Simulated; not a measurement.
# ZrZnAg in the AlB2 type: phonon-mediated transition temperature, part 3 of 3

Aim: the phonon-mediated transition temperature of ZrZnAg in the AlB2 type at ambient pressure, over a range of μ*. The cell shown first is a relaxed one, from steps not shown here.

DFT PBE, scalar-relativistic, plane waves, PAW; PAW set soft_1.

So far, log mean phonon energy ħω_log (meV): step 2 (electron–phonon run: q 3×3×2, k 6×6×8, scattering 8×8×12) 13.8; step 3 (scattering mesh 12×12×16) 14.

The structure was built from a prototype and need not be the compound's stable phase.

**4. Resistivity: q 3×3×3, k 6×6×9, scattering 12×12×16**

The next rung changes the q mesh, which sets the reach of the force constants and couplings; the k mesh of the density and its response; the phonon self-energy between the q points, now taken in.

Input file input.yaml:

```yaml
crystal:
  lattice:
    - [4.6300276868, 0.0, 0.0]
    - [-2.3150138434, 4.009721597, 0.0]
    - [0.0, 0.0, 2.9206709952]
  atoms:
    - { symbol: Zr, position: [0.0, 0.0, 0.0] }
    - { symbol: Zn, position: [0.3333333333, 0.6666666667, 0.5] }
    - { symbol: Ag, position: [0.6666666667, 0.3333333333, 0.5] }
kpoints:
  mp_grid: { grid: [6, 6, 9] }
hamiltonian:
  xc: pbe
  pseudopotentials: { kind: paw, paw: { folder: soft_1 } }
scf:
  occupations: { method: methfessel_paxton, width: 0.2 }
output:
  eigenvalues: true
phonons:
  method: dfpt
  qmesh: [3, 3, 3]
  temperatures: { t_max: 1000, t_step: 50 }
  qpath:
    path:
      - [[0.0, 0.0, 0.0], [0.5, 0.0, 0.0], [0.33333333, 0.33333333, 0.0], [0.0, 0.0, 0.0], [0.0, 0.0, 0.5], [0.5, 0.0, 0.5], [0.33333333, 0.33333333, 0.5], [0.0, 0.0, 0.5]]
      - [[0.5, 0.0, 0.5], [0.5, 0.0, 0.0]]
      - [[0.33333333, 0.33333333, 0.5], [0.33333333, 0.33333333, 0.0]]
    npoints: 10
  electrical_resistivity:
    mesh: [12, 12, 16]
    temperatures: [20.0, 50.0, 77.0, 100.0, 150.0, 200.0, 300.0, 400.0, 600.0, 800.0]
  superconductivity: { mesh: [12, 12, 16] }
```

Run with:

```console
$ dft run input.yaml --threads 4 --pin off --max-ram 12288MiB --backend cpu --events-out ev --progress --plain --runs-dir out
```

Numbers of over 12 decimals in the logs are rounded to 6 here.

Log:

```text
[...]
Crystal: 3 atoms, lattice volume = 54.223 Å³
Basis set: ecut = 420 eV, 1071 PW (Γ), exchange–correlation on 64×64×40 points (8 copies of the dense FFT grid, shifted against one another)
Bands: 26, of which v1, the nominal top of the filled ones, is band 22 counted from 1 (21 counted from 0)
Symmetry: 12 space group operations
k-points: 35 of 324 (time reversal used)
[...]
SCF iter   1: F=—  HF=-15099.570636 eV  |F-HF|=—  |Δ(HF+E_count)|=         —  Δρ=2.27e-1  dr2=4.85e1  ethr=3.10e-3  ⟨swp⟩=5.2  Hψ=3657  notcnv=0
[...]
SCF iter  13: F=-15094.081809 eV  HF=-15094.081809 eV  |F-HF|=0.00e0  |Δ(HF+E_count)|=  1.46e-11  S|Δr|=    0.00e0  Δρ=1.06e-7  dr2=2.49e-12  ethr=1.00e-12  ⟨swp⟩=5.2  Hψ=3846  notcnv=0
SCF 1 converged in 13 iterations: F = -15094.081809 eV  dr2 = 2.49e-12
[...]
SCF iter   1: F=—  HF=-15099.570636 eV  |F-HF|=—  |Δ(HF+E_count)|=         —  Δρ=2.27e-1  dr2=4.85e1  ethr=3.10e-3  ⟨swp⟩=5.2  Hψ=3657  notcnv=0
[...]
SCF iter  13: F=-15094.081809 eV  HF=-15094.081809 eV  |F-HF|=3.64e-12  |Δ(HF+E_count)|=  1.46e-11  S|Δr|=    0.00e0  Δρ=1.06e-7  dr2=2.48e-12  ethr=1.00e-12  ⟨swp⟩=3.0  Hψ=2378  notcnv=0
SCF 2 converged in 13 iterations: F = -15094.081809 eV  dr2 = 2.48e-12
[...]
SCF converged after 13 iterations
[...]
Free energy (F): -15094.081809 eV
[...]
Internal energy: -15094.090673 eV  (E = F + TS)
E sigma→0 (E₀):  -15094.084025 eV
Entropy (-TS):   0.008864 eV (2.955 meV/atom)
Fermi energy:    14.590162 eV
[...]
--- Band table (eV; the first three rows and the last of 35) ---
  k-point 0: bands = [... 18 lower, 10.2220, 13.1126, 13.1126, 13.3103, 17.0316, 18.2736, 18.2736, 19.1312]
  k-point 1: bands = [... 18 lower, 10.0511, 13.4312, 13.4312, 13.7650, 17.1604, 17.1705, 17.1705, 20.2874]
  k-point 2: bands = [... 18 lower, 9.7022, 14.2295, 14.2295, 14.8574, 15.9516, 15.9516, 17.5554, 19.6528]
  k-point 34: bands = [... 18 lower, 11.2663, 12.6298, 13.8799, 14.5609, 15.3470, 17.5195, 18.0631, 18.2420]
[...]
ASR residual: 9.551e-5 → 0.000e0 eV/Å²; symmetrization residual: 2.927e-7 eV/Å²
  ASR residual per site (eV/Å²): 3.39e-5 9.55e-5 4.14e-5
  Γ frequencies (cm⁻¹): 0.00 0.00 0.00 84.82 130.34 166.38 166.38 187.74 187.74
--- Phonons (arbitrary-q DFPT): 6 irreducible q on the 3×3×3 mesh ---
[...]
interpolated dispersion: 93 rows × 9 modes
[...]
--- Electrical resistivity: potentials and phonons of a 3×3×3 supercell ---
[...]
at the Fermi level of each mesh (of a tensor a third of its trace):
[...]
12×12×16                     0.9339              4.3025    0.6498    0.6882          12.225
          6×6×8                     0.8317              3.7274    0.5793    0.6018          11.888
          3×3×4                    22.4154              3.9802    2.1052   12.8145          18.134
  resistivity on the deck's mesh, µΩ·cm:
[...]
20.00     2.3277e-1              no     3.3422e-1     3.3422e-1     2.9868e-2       4.8852e-1         2.3823e-1
     50.00      5.6516e0              no      7.7642e0      7.7642e0      1.4265e0        6.7912e0          5.5188e0
     77.00      1.3747e1              no      1.8708e1      1.8708e1      3.8257e0        1.4818e1          1.3360e1
    100.00      2.0751e1              no      2.8174e1      2.8174e1      5.9045e0        2.1691e1          2.0165e1
    150.00      3.5195e1              no      4.7707e1      4.7707e1      1.0169e1        3.6110e1          3.4225e1
    200.00      4.8992e1              no      6.6375e1      6.6375e1      1.4228e1        5.0104e1          4.7662e1
    300.00      7.6045e1              no      1.0302e2      1.0302e2      2.2104e1        7.7880e1          7.4018e1
    400.00      1.0297e2              no      1.3956e2      1.3956e2      2.9797e1        1.0585e2          1.0027e2
    600.00      1.5559e2              no      2.1109e2      2.1109e2      4.4585e1        1.6164e2          1.5159e2
    800.00      2.0454e2              no      2.7753e2      2.7753e2      5.8545e1        2.1537e2          1.9946e2
[...]
vibrations of 27 cells: unjudged by the run; compare a larger repeat
[...]
at the force constants' own smearing the fine mesh and the k-points of their solves give squared frequencies that differ by 19.6 % of the larger at the most, at (0, 0, 0.3333)
--- Superconductivity: potentials and phonons of a 3×3×3 supercell ---
           mesh         λ    ħω_log (meV)  μ* declared at (meV)
       12×12×16    0.6498          12.225               13.880
          6×6×8    0.5793          11.888               13.693
          3×3×4    2.1052          18.134               19.961
  λ by the species' shares of the modes' patterns: Zr 0.2670, Zn 0.1759, Ag 0.2069
[...]
0.08      4.859         5.031         4.779         5.052         5.000         5.115          5.120
      0.10      4.076         4.207         3.910         4.135         4.130         4.217          4.220
      0.12      3.350         3.448         3.132         3.311         3.347         3.412          3.413
      0.13      3.010         3.095         2.778         2.936         2.990         3.045          3.046
      0.14      2.687         2.760         2.448         2.587         2.656         2.702          2.702
      0.16      2.093         2.146         1.860         1.964         2.056         2.089          2.087
      0.20      1.134         1.158         0.963         1.018         1.127         1.144          1.140
[...]
vibrations of 27 cells: unjudged by the run; compare a larger repeat
[...]
```

Elapsed: 15 min, on 4 threads of Arm Neoverse V1, shared host; peak memory 6 GiB; 59 min of CPU time.

Numbers from this step:

| Property | Result |
| --- | --- |
| zero point energy | 0.07310 eV/cell |
| highest frequency, solved or plainly interpolated | 207.6 cm⁻¹ |
| Debye temperature (second moment) | 255 K |
| resistivity at 300 K | 76.05 μΩ cm, mean of the axes |
| coupling constant λ | 0.6498 |
| density of states at the Fermi level | 0.9339 states/eV a spin and cell |
| log mean phonon energy ħω_log | 12.22 meV |
| transport coupling constant λ_tr | 0.6402, 0.6402, 0.7841 (xx, yy, zz) |
| Drude plasma energy | 2.693, 2.693, 6.406 eV (xx, yy, zz) |
| resistivity times mean free path | 27.52, 27.52, 6.398 × 10⁻¹⁶ Ω m² (xx, yy, zz) |
| second-moment phonon energy ħω₂ | 13.88 meV |

Transition temperatures:

```
  μ*  McMillan Tc (K)  Allen–Dynes Tc (K)  isotropic Fermi-surface Tc (K)  isotropic full bandwidth Tc (K)  anisotropic Fermi-surface Tc (K)  anisotropic full bandwidth Tc (K)  anisotropic narrow window Tc (K)
0.08             4.86                5.03                            4.78                             5.05                                 5                               5.12                              5.12
 0.1             4.08                4.21                            3.91                             4.14                              4.13                               4.22                              4.22
0.12             3.35                3.45                            3.13                             3.31                              3.35                               3.41                              3.41
0.13             3.01                3.09                            2.78                             2.94                              2.99                               3.04                              3.05
0.14             2.69                2.76                            2.45                             2.59                              2.66                                2.7                               2.7
0.16             2.09                2.15                            1.86                             1.96                              2.06                               2.09                              2.09
 0.2             1.13                1.16                           0.963                             1.02                              1.13                               1.14                              1.14
```

The Eliashberg function α²F has structure finer than the step of the table below, so its rows give means over 1 meV, whole bins alone (the curve runs from 0.107 to 27.2 meV). Peaks (meV: height): α²F 9.9: 0.388, 12.5: 0.758, 14.8: 0.459, 18.2: 0.323; α²F tr 9.7: 0.399, 12.7: 0.864, 14.8: 0.506, 18.2: 0.337.

Eliashberg function α²F against phonon energy; means over each step:

```
phonon energy (meV)      α²F   α²F tr
                  1   2.4e-4   2.2e-4
                  2  0.00202  0.00188
                  3  0.00563  0.00537
                  4   0.0119   0.0111
                  5   0.0217   0.0198
                  6   0.0377   0.0338
                  7   0.0632   0.0584
                  8    0.131    0.129
                  9    0.269    0.267
                 10    0.318    0.325
                 11    0.202    0.224
                 12    0.342    0.401
                 13    0.577    0.654
                 14    0.289    0.315
                 15    0.372    0.405
                 16    0.198    0.228
                 17    0.217    0.240
                 18    0.302    0.324
                 19    0.214    0.235
                 20    0.128    0.128
                 21    0.121    0.103
                 22    0.119    0.122
                 23    0.131    0.129
                 24    0.107    0.104
                 25   0.0797   0.0688
                 26   0.0113  0.00915
```

The Eliashberg function α²F has structure finer than the step of the table below, so its rows give means over 1 meV, whole bins alone (the curve runs from 0.107 to 27.2 meV). Peaks (meV: height): α²F 9.9: 0.388, 12.5: 0.758, 14.8: 0.459, 18.2: 0.323; Zr 12.7: 0.476, 14.8: 0.267, 18.2: 0.217; Zn 8.8: 0.165, 9.7: 0.180, 12.5: 0.126, 23.1: 0.0839; Ag 8.4: 0.103, 9.7: 0.154, 12.5: 0.202, 14.8: 0.134.

Eliashberg function α²F against phonon energy; means over each step:

```
phonon energy (meV)      α²F       Zr       Zn       Ag
                  1   2.4e-4   7.1e-5   4.9e-5   9.8e-5
                  2  0.00202   6.8e-4   4.9e-4   8.3e-4
                  3  0.00563  0.00193  0.00135  0.00239
                  4   0.0119  0.00395  0.00277  0.00513
                  5   0.0217  0.00700  0.00498  0.00967
                  6   0.0377   0.0117  0.00877   0.0172
                  7   0.0632   0.0182   0.0161   0.0288
                  8    0.131   0.0301   0.0423   0.0586
                  9    0.269   0.0386    0.134   0.0966
                 10    0.318   0.0572    0.136    0.124
                 11    0.202   0.0585   0.0677   0.0755
                 12    0.342    0.156   0.0795    0.107
                 13    0.577    0.328   0.0996    0.149
                 14    0.289    0.140   0.0526   0.0965
                 15    0.372    0.199   0.0526    0.121
                 16    0.198    0.101   0.0316   0.0647
                 17    0.217    0.127   0.0456   0.0441
                 18    0.302    0.201   0.0514   0.0495
                 19    0.214    0.138   0.0268   0.0489
                 20    0.128   0.0728   0.0198   0.0354
                 21    0.121   0.0689   0.0183   0.0333
                 22    0.119   0.0366   0.0633   0.0190
                 23    0.131   0.0232   0.0758   0.0320
                 24    0.107   0.0296   0.0509   0.0265
                 25   0.0797   0.0354   0.0283   0.0160
                 26   0.0113  0.00903  0.00143   8.6e-4
```

Anisotropic full-bandwidth solution, weighted at the Fermi level. Gaps:

```
 mu*  T (K)  mean gap (meV)  5 % (meV)  95 % (meV)  mean Z
 0.1   1.05            0.64      0.482       0.744    1.65
 0.1   2.11           0.611       0.46       0.711    1.65
 0.1   3.16           0.495      0.371       0.576    1.65
 0.1    3.8           0.336      0.251        0.39    1.66
0.13  0.761           0.455      0.329       0.539    1.65
0.13   1.52           0.434      0.314       0.514    1.65
0.13   2.28           0.351      0.253       0.415    1.66
0.13   2.74           0.238      0.171       0.281    1.66
0.16  0.522           0.307      0.212       0.372    1.66
0.16   1.04           0.293      0.202       0.354    1.66
0.16   1.57           0.236      0.162       0.286    1.66
0.16   1.88            0.16       0.11       0.193    1.66
```

dTc/da2F against phonon energy:

```
phonon energy (meV)  dTc/da2F (K/meV)
                  1                 -
                  2              5.23
                  3              5.09
                  4              4.73
                  5              4.35
                  6              4.00
                  7              3.70
                  8              3.43
                  9              3.18
                 10              2.97
                 11              2.78
                 12              2.61
                 13              2.45
                 14              2.32
                 15              2.19
                 16              2.08
                 17              1.97
                 18              1.88
                 19              1.79
                 20              1.71
                 21              1.63
                 22              1.56
                 23              1.50
                 24              1.44
                 25              1.38
                 26              1.32
                 27              1.28
```

Table of share of the Fermi-level states by lambda of a state:

```
lambda of a state  share of the Fermi-level states
            0.430                            0.003
            0.450                           0.0193
            0.471                           2.0e-4
            0.491                           0.0434
            0.512                           0.0406
            0.533                           0.0556
            0.553                           0.0054
            0.574                             0.03
            0.595                           0.0941
            0.615                           0.0795
            0.636                           0.0635
            0.657                           0.0961
            0.677                            0.182
            0.698                           0.0101
            0.719                            0.135
            0.739                           0.0371
            0.760                           0.0211
            0.780                           0.0459
            0.801                           0.0057
            0.822                           0.0031
            0.842                           0.0073
            0.863                           0.0212
            0.884                                0
            0.904                           9.0e-4
```

**5. Results**

| Property | Result |
| --- | --- |
| meshes | q 3×3×3, k 6×6×9, scattering 12×12×16 |
| coupling constant λ | 0.650 |
| log mean phonon energy ħω_log | 12.2 meV |
| Allen–Dynes Tc at μ* = 0.1 | 4.21 K |
| Allen–Dynes Tc at μ* = 0.13 | 3.09 K |
| anisotropic Eliashberg Tc at μ* = 0.1 | 4.22 K |
| anisotropic Eliashberg Tc at μ* = 0.13 | 3.04 K |

In the last run (PBE, q 3×3×3, k 6×6×9, scattering 12×12×16), with λ = 0.65 and ħω_log = 12.2 meV, Tc at μ* = 0.13 is 3.0 K by McMillan's formula, 3.1 K by Allen and Dynes's and 3.0 K by the anisotropic Eliashberg equations. Raising μ* from 0.10 to 0.16 lowers the Allen–Dynes value from 4.2 to 2.1 K. The mean gap at a quarter of Tc gives 2Δ/k_B Tc = 3.47, against 3.53 in weak-coupling theory. The gap spreads from 0.33 to 0.54 meV over nine tenths of the Fermi surface. By the run's own test λ is not converged in the fine mesh: it moves by 11 % between the two finest, and by up to 14 % in the other runs. The run's transport test calls it not converged in the mesh; ρ(300 K) moves by 29 % in the component that moves most. Over the runs, λ takes the values 0.535, 0.519 and 0.650, in the order shown. The structure is a hand-built model. The compound is a prototype filled by a generator; whether it can be made, and whether it orders so, was not tested. μ* is a typed number, phonons are harmonic, and spin fluctuations are left out; at μ* = 0.13 McMillan's formula turns 1 % in λ into about 3.2 % in Tc.

[Logs are printed without paths, hosts, clocks, repeated set-up lines and the standing remarks that a program may print on its own settings, such as how far it seeks lower states.]

[Hosts, paths, dates, database ids (printed as entryN), source tags and the programs' standing remarks are cut or masked in the printed files.]
